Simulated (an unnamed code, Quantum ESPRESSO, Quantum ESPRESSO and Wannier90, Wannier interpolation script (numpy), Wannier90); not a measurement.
## Berry curvature and Hall response of 1T CrSeTe monolayer

Wanted: a Wannier model of 1T CrSeTe monolayer with spin–orbit coupling, checked against the run, and its Hall response.

Main program and level: Quantum ESPRESSO and Wannier90; PBE with U = 1.75 eV on Cr, plane waves, spinors with spin–orbit coupling; Wannier interpolation.

Most raw output is cut from this account.

**1. Starting point**

The cell holds 3 atoms: 1 Cr, 1 Se and 1 Te. Its edges and angles: a = 3.677 Å, b = 3.677 Å, c = 16.080 Å, α = 90.0°, β = 90.0°, γ = 120.0°. own sheet built from covalent radii, 13 A of vacuum; start for a relaxation. Vacuum lies along c.

Coordinates:

```cif
data_structure
_symmetry_space_group_name_H-M 'P 1'
_symmetry_Int_Tables_number 1
_cell_length_a 3.6770
_cell_length_b 3.6770
_cell_length_c 16.0800
_cell_angle_alpha 90.000
_cell_angle_beta 90.000
_cell_angle_gamma 120.000
_cell_volume 188.28
loop_
_atom_site_label
_atom_site_type_symbol
_atom_site_fract_x
_atom_site_fract_y
_atom_site_fract_z
_atom_site_occupancy
Cr1 Cr 0.00000 0.00000 0.50623 1
Se2 Se 0.33333 0.66667 0.59276 1
Te3 Te 0.66667 0.33333 0.40102 1
```

 

**2. Coarse relaxation**

The built sheet is only a guess, so atoms and in-plane cell are relaxed first, cheaply: no spin–orbit coupling and a coarse mesh. The height of the cell is held.

Contents of input.yaml:

```yaml
crystal:
  lattice:
    - [3.67696, 0.0, 0.0]
    - [-1.83848, 3.184341, 0.0]
    - [0.0, 0.0, 16.08]
  atoms:
    - { symbol: Cr, position: [0.0, 0.0, 0.50622993], spin: 3.0 }
    - { symbol: Se, position: [0.33333333, 0.66666667, 0.59275502] }
    - { symbol: Te, position: [0.66666667, 0.33333333, 0.40101504] }
magnetization:
  spin_polarized: true
kpoints:
  mp_grid: { grid: [5, 5, 1] }
scf:
  occupations: { method: fermi_dirac, width: 0.05 }
  max_iter: 100
hamiltonian:
  xc: pbe
  hubbard: { sites: [{ species: Cr, l: d, u_eff: 1.75 }] }
relax:
  adjacent_minimum: "off"
  f_tol: 0.05
  max_steps: 40
  cell: { fix: [c, alpha, beta] }
```

Run with:

```
$ dft run input.yaml --threads 4 --pin off --max-ram 10240MiB --backend cpu --events-out ev --progress --plain --runs-dir out
```

Wall time 12 s (4 threads of Arm Neoverse V1, shared host); peak memory 0.58 GiB.

Step by step:

```
step  energy less that of the first step (eV)  largest force component (eV/Å)  pressure (GPa)  volume (Å³)
   1                                   0.0000                          1.0114           -0.08       188.28
   2                                  -0.0621                          0.2685           -0.60       183.11
   3                                  -0.0716                          0.1649            0.16       181.46
   4                                  -0.0735                          0.0046           -0.02       181.87
  5*                                  -0.0731                          0.0046           -0.02       181.87
```

Relaxation steps marked * repeat the geometry before them on a plane-wave basis chosen anew for their cell, so energy and pressure can jump there.

The run keeps the 6 symmetry operations that it works with, so distortions that break them were not tested.

```csv
cell as run,before,after,change
a (Å),3.677,3.614,-1.7 %
b (Å),3.677,3.614,-1.7 %
```

The atoms that moved most (Å, along periodic axes as changes of fractional coordinates times the final cell, across vacuum about the mean position):

```csv
atom,dx,dy,dz,length
Te3,0.000,0.000,-0.095,0.095
Cr1,0.000,0.000,0.074,0.074
Se2,0.000,0.000,0.021,0.021
```

The relaxed structure:

```cif
data_structure
_symmetry_space_group_name_H-M 'P 1'
_symmetry_Int_Tables_number 1
_cell_length_a 3.6138
_cell_length_b 3.6138
_cell_length_c 16.0800
_cell_angle_alpha 90.000
_cell_angle_beta 90.000
_cell_angle_gamma 120.000
_cell_volume 181.87
loop_
_atom_site_label
_atom_site_type_symbol
_atom_site_fract_x
_atom_site_fract_y
_atom_site_fract_z
_atom_site_occupancy
Cr1 Cr 0.00000 0.00000 0.51081 1
Se2 Se 0.33333 0.66667 0.59405 1
Te3 Te 0.66667 0.33333 0.39513 1
```

**3. Relaxation**

A finer mesh and a tighter force limit finish the relaxation; a new start also renews the basis for the changed cell.

input.yaml, the sections that differ from step 2:

```yaml
crystal:
  lattice:
    - [3.6138493811, 0.0, 0.0]
    - [-1.8069246906, 3.1296853695, 0.0]
    - [0.0, 0.0, 16.08]
  atoms:
    - { symbol: Cr, position: [0.0, 0.0, 0.5108146487], spin: 3.0 }
    - { symbol: Se, position: [0.3333333333, 0.6666666667, 0.5940530353] }
    - { symbol: Te, position: [0.6666666667, 0.3333333333, 0.395132306] }
kpoints:
  mp_grid: { grid: [8, 8, 1] }
relax:
  adjacent_minimum: "off"
  f_tol: 0.01
  max_steps: 60
  cell: { fix: [c, alpha, beta] }
# magnetization, scf, hamiltonian: as in step 2
```

Wall time 19 s (4 threads); peak memory 0.61 GiB; 66 s of CPU time.

The steps of the relaxation:

```csv
step,energy less that of the first step (eV),largest force component (eV/Å),pressure (GPa),volume (Å³)
1,0.0000,0.1583,0.02,181.87
2,-0.0129,0.0512,-0.14,177.95
3,-0.0140,0.0377,-0.02,176.11
4,-0.0141,0.0021,0.00,176.24
5*,-0.0137,0.0022,0.00,176.24
```

Relaxation steps marked * repeat the geometry before them on a plane-wave basis chosen anew for their cell, so energy and pressure can jump there.

The run keeps the 6 symmetry operations that it works with, so distortions that break them were not tested.

```csv
cell as run,before,after,change
a (Å),3.614,3.558,-1.6 %
b (Å),3.614,3.558,-1.6 %
```

The atoms that moved most (Å, along periodic axes as changes of fractional coordinates times the final cell, across vacuum about the mean position):

```
atom     dx     dy      dz  length
 Te3  0.000  0.000  -0.068   0.068
 Se2  0.000  0.000   0.058   0.058
 Cr1  0.000  0.000   0.011   0.011
```

The relaxed structure:

```xyz
3
Lattice="3.5575 0.0000 0.0000 -1.7788 3.0809 0.0000 0.0000 0.0000 16.0800" Properties=species:S:1:pos:R:3
Cr    0.0000    0.0000    8.2246
Se    0.0000    2.0539    9.6100
Te    1.7788    1.0270    6.2854
```

The net moment goes from 2.64 to 2.80 μB between the two meshes, so the state isn't converged in the mesh.

The relaxations use PAW potentials, the runs below norm-conserving ones.

**4. Self-consistent run**

Anomalous and spin Hall currents need spin–orbit coupling here, so the states are spinors from the start. The run fixes the density and the energy scale for the windows of the Wannier step. With the coupling on, the direction of the moments lowers the symmetry and decides which components may be finite.

Starting order: parallel moments, majority spin along (0.00, 0.00, 1.00).

Contents of scf.in:

```
&control
  calculation = 'scf', prefix = 'w', outdir = './tmp', pseudo_dir = './pseudo'
/
&system
  ibrav = 0, nat = 3, ntyp = 3
  ecutwfc = 80
  occupations = 'smearing', smearing = 'fd', degauss = 0.003675
  nbnd = 59
  noncolin = .true., lspinorb = .true.
  starting_magnetization(1) = 0.321, angle1(1) = 0.0000, angle2(1) = 0.0000
/
&electrons
  conv_thr = 1e-09, mixing_beta = 0.4, mixing_mode = 'plain', electron_maxstep = 100
/
CELL_PARAMETERS angstrom
 3.55753378 0.00000000 0.00000000
 -1.77876689 3.08091463 0.00000000
 0.00000000 0.00000000 16.08000000
ATOMIC_SPECIES
 Cr 1.0 Cr.upf
 Se 1.0 Se.upf
 Te 1.0 Te.upf
ATOMIC_POSITIONS crystal
 Cr -0.00000000 -0.00000000 0.51148056
 Se 0.33333333 0.66666667 0.59763709
 Te 0.66666667 0.33333333 0.39088234
K_POINTS automatic
 7 7 1 0 0 0
HUBBARD ortho-atomic
 U Cr-3d 1.75
```

Run with:

```
$ OMP_NUM_THREADS=1 mpirun -n 4 pw.x -nk 4 -in scf.in > scf.out
```

Hardware: 4 MPI ranks.

This step gave:

- Fermi energy: 0.794 eV
- magnetization: 0, 0, 2.84 μB
- absolute magnetization: 3.91 μB

Spin moment in the sphere by atom:

| atom | x (μB) | y (μB) | z (μB) | size |
| --- | --- | --- | --- | --- |
| Cr1 | 0.00 | 0.00 | 2.99 | 2.99 |
| Se2 | 0.00 | 0.00 | -0.23 | 0.23 |
| Te3 | 0.00 | 0.00 | -0.13 | 0.13 |

The run ends ferromagnetic, in the typed pattern.

**5. Reference path**

A path that lies mostly off the mesh serves as the test of the interpolation.

Contents of bands.in:

```
&control
  calculation = 'bands', prefix = 'w', outdir = './tmp', pseudo_dir = './pseudo', verbosity = 'low'
/
&system
  ibrav = 0, nat = 3, ntyp = 3
  ecutwfc = 80
  occupations = 'smearing', smearing = 'fd', degauss = 0.003675
  nbnd = 59
  noncolin = .true., lspinorb = .true.
  starting_magnetization(1) = 0.321, angle1(1) = 0.0000, angle2(1) = 0.0000
/
&electrons
  conv_thr = 1e-09, mixing_beta = 0.4, mixing_mode = 'plain', electron_maxstep = 100, diago_full_acc = .true.
/
CELL_PARAMETERS angstrom
 3.55753378 0.00000000 0.00000000
 -1.77876689 3.08091463 0.00000000
 0.00000000 0.00000000 16.08000000
ATOMIC_SPECIES
 Cr 1.0 Cr.upf
 Se 1.0 Se.upf
 Te 1.0 Te.upf
ATOMIC_POSITIONS crystal
 Cr -0.00000000 -0.00000000 0.51148056
 Se 0.33333333 0.66666667 0.59763709
 Te 0.66666667 0.33333333 0.39088234
K_POINTS crystal_b
4
 0.00000000 0.00000000 0.00000000 10
 0.50000000 0.00000000 0.00000000 10
 0.33333333 0.33333333 0.00000000 10
 0.00000000 0.00000000 0.00000000 10
HUBBARD ortho-atomic
 U Cr-3d 1.75
```

Run with:

```
$ OMP_NUM_THREADS=1 mpirun -n 4 pw.x -nk 4 -in bands.in > bands.out
```

**6. Non-self-consistent run**

This interface needs every point of a uniform mesh, without symmetry, and many empty states for the outer window.

Contents of nscf.in:

```
&control
  calculation = 'nscf', prefix = 'w', outdir = './tmp', pseudo_dir = './pseudo', verbosity = 'low'
/
&system
  ibrav = 0, nat = 3, ntyp = 3
  ecutwfc = 80
  occupations = 'smearing', smearing = 'fd', degauss = 0.003675
  nbnd = 122
  noncolin = .true., lspinorb = .true.
  starting_magnetization(1) = 0.321, angle1(1) = 0.0000, angle2(1) = 0.0000
  nosym = .true., noinv = .true.
/
&electrons
  conv_thr = 1e-09, mixing_beta = 0.4, mixing_mode = 'plain', electron_maxstep = 100, diago_full_acc = .true.
/
CELL_PARAMETERS angstrom
 3.55753378 0.00000000 0.00000000
 -1.77876689 3.08091463 0.00000000
 0.00000000 0.00000000 16.08000000
ATOMIC_SPECIES
 Cr 1.0 Cr.upf
 Se 1.0 Se.upf
 Te 1.0 Te.upf
ATOMIC_POSITIONS crystal
 Cr -0.00000000 -0.00000000 0.51148056
 Se 0.33333333 0.66666667 0.59763709
 Te 0.66666667 0.33333333 0.39088234
K_POINTS crystal
25
 0.0000000000 0.0000000000 0.0000000000 0.04000000
 0.0000000000 0.2000000000 0.0000000000 0.04000000
 0.0000000000 0.4000000000 0.0000000000 0.04000000
 ... (the rest of the uniform mesh)
HUBBARD ortho-atomic
 U Cr-3d 1.75
```

Run with:

```
$ OMP_NUM_THREADS=1 mpirun -n 4 pw.x -nk 4 -in nscf.in > nscf.out
```

**7. Overlaps, projections and spin matrices**

Overlaps between neighbouring points give spreads and the position operator; the spin matrices serve the spin current.

Contents of pw2wan.in:

```
&inputpp
  outdir = './tmp', prefix = 'w', seedname = 'w'
  write_mmn = .true., write_amn = .true., write_spn = .true., spn_formatted = .true.
/
```

Run with:

```
$ OMP_NUM_THREADS=1 mpirun -n 4 pw2wannier90.x -in pw2wan.in > pw2wannier90.out
```

**8. Subspace and localisation**

Wannier90 first disentangles the subspace, then fixes the gauge.

Contents of w.win:

```
num_wann = 28
num_bands = 94
exclude_bands = 1-28
dis_win_max = 20.81
dis_froz_max = 3.79
dis_num_iter = 200
dis_conv_tol = 1e-7
dis_mix_ratio = 0.8
num_iter = 200
conv_tol = 1e-6
conv_window = 4
num_print_cycles = 50
guiding_centres = true
spinors = true
spn_formatted = true
write_u_matrices = true
begin projections
f=-0.000000,-0.000000,0.511481:s;d
f=0.333333,0.666667,0.597637:s;p
f=0.666667,0.333333,0.390882:s;p
end projections
begin unit_cell_cart
ang
 3.55753378 0.00000000 0.00000000
 -1.77876689 3.08091463 0.00000000
 0.00000000 0.00000000 16.08000000
end unit_cell_cart
begin atoms_frac
Cr -0.00000000 -0.00000000 0.51148056
Se 0.33333333 0.66666667 0.59763709
Te 0.66666667 0.33333333 0.39088234
end atoms_frac
mp_grid = 5 5 1
begin kpoints
 0.0000000000 0.0000000000 0.0000000000
 0.0000000000 0.2000000000 0.0000000000
 0.0000000000 0.4000000000 0.0000000000
 ... (the rest of the uniform mesh)
end kpoints
```

Run with:

```
$ OMP_NUM_THREADS=1 mpirun -n 4 wannier90.x w > wannier90.out
```

Numbers from this step:

```yaml
gauge_invariant_spread: 30.30 Å²
diagonal_spread: 0.04009 Å²
off_diagonal_spread: 5.366 Å²
total_spread: 35.70 Å²
```

**9. Check of the interpolation**

Before any sum the model is held against the path.

Contents of w.win:

```
(the same file with)
geninterp = true
```

Run with:

```
$ OMP_NUM_THREADS=1 postw90.x w > geninterp.out
```

Hardware: 1 MPI rank.

Wannier model against the run's bands. Electronic bands along the path, in eV, zero at the Fermi level; # counts the bands kept:

| point | #11 | #12 | #13 | #14 | #15 | #16 | #17 | #18 |
| --- | --- | --- | --- | --- | --- | --- | --- | --- |
| Γ | -0.49 | 1.36 | 1.40 | 1.89 | 1.99 | 2.78 | 2.79 | 2.81 |
| halfway | -1.02 | -0.78 | -0.34 | 0.49 | 0.83 | 1.38 | 2.48 | 2.52 |
| M | -1.33 | -1.24 | -0.90 | -0.23 | -0.17 | 1.89 | 2.12 | 2.29 |
| halfway | -1.54 | -1.38 | -1.18 | -0.98 | -0.54 | 1.32 | 1.96 | 2.58 |
| K | -1.50 | -1.48 | -1.32 | -0.82 | -0.81 | 1.13 | 1.91 | 2.85 |
| halfway | -0.99 | -0.91 | -0.59 | -0.37 | 0.37 | 1.54 | 1.88 | 2.60 |
| Γ | -0.49 | 1.36 | 1.40 | 1.89 | 1.99 | 2.78 | 2.79 | 2.81 |

The same for DFT:

```
point    #11    #12    #13    #14    #15   #16   #17   #18
    Γ  -0.49   1.36   1.40   1.89   1.99  2.78  2.79  2.81
    M  -1.33  -1.24  -0.91  -0.25  -0.18  1.86  2.11  2.28
    K  -1.51  -1.49  -1.32  -0.81  -0.81  1.11  1.89  2.82
    Γ  -0.49   1.36   1.40   1.89   1.99  2.78  2.79  2.81
```

Read from the output:

```
miss along the path near the Fermi energy, r.m.s.  : 0.01 eV
miss along the path near the Fermi energy, largest : 0.044 eV
```

**10. Hall conductivity by postw90**

postw90 sums the same curvature point by point at zero temperature, here on a coarse mesh as a check of size and sign.

Contents of w.win:

```
(the same file with)
berry = true
berry_task = ahc
berry_kmesh = 50 50 1
berry_curv_adpt_kmesh = 5
berry_curv_adpt_kmesh_thresh = 100
fermi_energy_min = -0.2060
fermi_energy_max = 1.7940
fermi_energy_step = 0.1
```

Run with:

```
$ OMP_NUM_THREADS=1 mpirun -n 4 postw90.x w > ahc.out
```

T = 0 K, mesh [50, 50, 1]. The anomalous Hall conductivity, xy by shift of the Fermi energy, zero at the Fermi energy typed for the model:

| shift of the Fermi energy (eV) | anomalous Hall conductivity, xy (e²/h) |
| --- | --- |
| -1.000 | -0.747 |
| -0.900 | -0.282 |
| -0.800 | -0.281 |
| -0.700 | 0.408 |
| -0.600 | 0.452 |
| -0.500 | 0.325 |
| -0.400 | 0.223 |
| -0.300 | 0.166 |
| -0.200 | 0.172 |
| -0.100 | 0.215 |
| 0.000 | 0.197 |
| 0.100 | 0.207 |
| 0.200 | 0.203 |
| 0.300 | 0.188 |
| 0.400 | 0.241 |
| 0.500 | 0.217 |
| 0.600 | 0.256 |
| 0.700 | 0.263 |
| 0.800 | 0.289 |
| 0.900 | 0.35 |
| 1.000 | 0.325 |

The scan is centred on the Fermi energy typed for the model. At zero temperature and on this coarse mesh it is a rough check: at zero shift it gives 0.197 against 0.193 from the script's dense sum, whose Fermi energy is moved by +59 meV.

(Continued in part 2 of 2.)

[Logs and program files are shortened in this print: banners, set-up blocks, solver, clock and traceback lines can be left out without a mark of their own.]

[Logs are printed without paths, hosts, clocks, repeated set-up lines and the standing remarks that a program may print on its own settings, such as how far it seeks lower states.]

[Hosts, paths, dates, database ids (printed as entryN), source tags and the programs' standing remarks are cut or masked in the printed files.]

[Where a cell is said to come from a database of computed structures, the database is the Materials Project.]

[Lattice constants of own cells that a recipe calls measured were typed without a cited source.]

[This study's Quantum ESPRESSO runs used version 7.5.]
